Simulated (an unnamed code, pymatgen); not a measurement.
## Powder indexing, worked

A single-phase powder gives the lines below with Co Kα (mean) X-rays, λ = 1.79026 Å. It contains Se, Cu and Co. Its calculated density is 7.43 g/cm³.

Simulated with pymatgen: kinematic powder X-ray diffraction, neutral independent atoms without anomalous dispersion, Lorentz-polarisation factor of an unpolarised beam without monochromator; isotropic B of 1.05 Å² (Se), 0.84 Å² (Cu) and 1.2 Å² (Co). Listed are all lines between 10° and 80°.

2θ in degrees (relative intensity): 16.566 (26), 30.874 (8.8), 33.492 (1.4), 39.169 (100), 42.493 (12), 45.905 (59), 51.214 (0.3), 52.465 (32), 55.158 (42), 61.659 (41), 64.329 (1.9), 68.668 (21), 68.888 (1.7), 70.376 (13), 70.548 (1.5), 72.021 (0.3), 75.523 (25)

Find the lattice, the cell and the symmetry.

The lines index on tetragonal axes, where 1/d² = (h² + k²)/a² + l²/c². Least squares over the listed lines gives 1/a² = 0.081947 and 1/c² = 0.006476 Å⁻².

| 2θ (°) | 1/d² obs | hkl | 1/d² calc |
| --- | --- | --- | --- |
| 16.566 | 0.02590 | 002 | 0.02590 |
| 30.874 | 0.08842 | 101 | 0.08842 |
| 33.492 | 0.10361 | 004 | 0.10361 |
| 39.169 | 0.14023 | 103 | 0.14023 |
| 42.493 | 0.16389 | 110 | 0.16389 |
| 45.905 | 0.18980 | 112 | 0.18980 |
| 51.214 | 0.23313 | 006 | 0.23312 |
| 52.465 | 0.24384 | 105 | 0.24384 |
| 55.158 | 0.26751 | 114 | 0.26751 |
| 61.659 | 0.32779 | 200 | 0.32779 |
| 64.329 | 0.35369 | 202 | 0.35369 |
| 68.668 | 0.39702 | 116 | 0.39702 |
| 68.888 | 0.39925 | 107 | 0.39926 |
| 70.376 | 0.41444 | 008 | 0.41444 |
| 70.548 | 0.41621 | 211 | 0.41621 |
| 72.021 | 0.43140 | 204 | 0.43140 |
| 75.523 | 0.46802 | 213 | 0.46802 |

Cell: a = 3.4933 Å, c = 12.4268 Å; volume 151.6 Å³.

All indices obey h+k+l=2n, so the lattice is body-centred (I). The space group sets no further condition on zones or rows. Absences alone leave I4, I-4, I4/m, I422, I4mm, I-4m2, I-42m and I4/mmm; intensities must choose among them.

The cell's mass is ρV/1.6605 = 679 u, which 2 × Co2CuSe2 (339.33 u each) matches.

The structure behind the pattern is Co2CuSe2 in I4/mmm (no. 139):

| site | atom | x | y | z |
| --- | --- | --- | --- | --- |
| 4e | Se | 1/2 | 1/2 | 0.1287 |
| 2a | Cu | 0 | 0 | 0 |
| 4d | Co | 1/2 | 0 | 1/4 |

The structure is made up (other elements in a known structure type) and was relaxed with DFT (PBEsol) in that symmetry; it need not be stable.

Measured cost of the runs behind these results (Co2CuSe2), all on 4 threads of Arm Neoverse V1, shared host:

| program | run | level | atoms | k-mesh | cutoff | wall time |
| --- | --- | --- | --- | --- | --- | --- |
| pymatgen | X-ray powder pattern | – | – | – | – | 1.3 s |
| unnamed code | cell relaxation | PBEsol, spin-polarised | 5 | 11×11×11 | 420 eV | 2.4 min |

[A formula made up here can match a known compound.]
